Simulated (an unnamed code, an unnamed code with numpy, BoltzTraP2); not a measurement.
## LaCuTe2 (invented, CuAu-ordered zincblende type): |S| of holes against n = N_ionised, fitted and tested on a withheld row

System: LaCuTe2 (invented, CuAu-ordered zincblende type), 1 Cu, 1 La and 2 Te in the cell, space group P-4m2. Cell as run: a = 4.602, b = 4.602, c = 6.540 Å, angles 90.0, 90.0, 90.0°, 4 atoms. From the study “LaCuTe2 (invented, CuAu-ordered zincblende type): polar coupling, polarons and model mobilities”.

Method: DFT PBEsol, scalar-relativistic, plane waves, PAW (unnamed code). Settings shared by all rows: cutoff 420 eV. The relaxation-time mobilities include in-scattering, computed again from the inputs after a first pass without it. The continuum model cannot tell whether a carrier traps itself on a few atoms, as holes do in many halides and oxides. Two models stand side by side: the polaron model dresses the carrier and counts polar modes alone, while the relaxation-time model keeps the bare mass and adds acoustic and impurity scattering, so their mobilities need not agree. Hellwarth's formula also reads low where kT is well under the phonon energy, by about 3kT/2ħω. These are closed-form models on parabolic, isotropic bands, good for trends.

Parabolic valleys; elastic rates added, polar scattering with in-scattering (Rode's ladder).

Results; the value marked ? is withheld:

| n = N_ionised (cm⁻³) | \|S\| of holes (μV/K) |
| --- | --- |
| 1.000e15 | 1118 |
| 1.000e16 | ? |
| 1.000e17 | 725 |
| 1.000e18 | 536 |
| 1.000e19 | 348 |
| 1.000e20 | 162 |

**Question.** What |S| of holes should the row at n = N_ionised = 1.000e16 cm⁻³ hold? Fit a suitable law to the other rows.

**Law.** For a non-degenerate semiconductor the Seebeck coefficient moves by (k/e) ln 10 = 198 μV/K for each decade of carriers, a straight line in log10 n. Only rows with |S| over 200 μV/K (a picked bound, near the onset of degeneracy) and past any maximum of |S| are used. In symbols, S = c0 + c1 log10 n, with |S| of holes in μV/K.

**Fit.** Least squares on 4 rows: the means are 17.25 for log10 n and 681.75 for the value; the sums about the means are Sxx = 8.75 and Sxy = -1685.75. So c1 = Sxy/Sxx = -192.66 and c0 = 681.75 − c1 × 17.25 = 4005.09.

| n = N_ionised (cm⁻³) | log10 n | computed | fit | computed − fit |
| --- | --- | --- | --- | --- |
| 1.000e15 | 15 | 1118 | 1115.2 | 2.8 |
| 1.000e17 | 17 | 725 | 729.9 | -4.9 |
| 1.000e18 | 18 | 536 | 537.2 | -1.2 |
| 1.000e19 | 19 | 348 | 344.6 | 3.4 |

The slope is -193 μV/K a decade, 97 % of the non-degenerate 198.

**Prediction.** At n = N_ionised = 1.000e16 cm⁻³, log10 n = 16, so the law predicts 922.5 μV/K. The computed value is 920 μV/K, 2.5 below the prediction (0.3 % of it). The row lies between fitted rows, so this is an interpolation. The miss is smaller than the rms residual of the fit, 3.4.

Measured cost of this study's runs, whether or not they are used above (PBEsol, LaCuTe2, 4 atoms), all on 2 threads of Intel Xeon 6975P-C (Granite Rapids), shared host:

| program | run | k-mesh | cutoff | dense mesh | runs | wall time |
| --- | --- | --- | --- | --- | --- | --- |
| unnamed code | SCF | 4×4×4 | 420 eV | – | 1 | 3 s |
| unnamed code | cell relaxation | 4×4×4 | 420 eV | – | 1 | 21 s |
| unnamed code | cell relaxation | 8×8×6 | 420 eV | – | 2 | 17 to 49 s each |
| unnamed code | SCF, dense-mesh levels and bands, from a saved state | 8×8×6 | 420 eV | 12×12×10 | 1 | 23 s |
| unnamed code | SCF and states at listed k-points, from a saved state | 8×8×6 | 420 eV | – | 3 | 7.2 to 27 s each |
| BoltzTraP2 | BoltzTraP2 interpolation and integration | – | – | 12×12×10 | 1 | 3.6 s |
| unnamed code | relaxation of atoms and states at listed k-points | 6×6×4 | 420 eV | – | 6 | 14 to 24 s each |
| unnamed code | SCF | 6×6×4 | 420 eV | – | 1 | 6.4 s |
| unnamed code | DFPT phonons | 8×8×6 | 420 eV | – | 1 | 6.4 min |

[Hosts, paths, dates, database ids (printed as entryN), source tags and the programs' standing remarks are cut or masked in the printed files.]
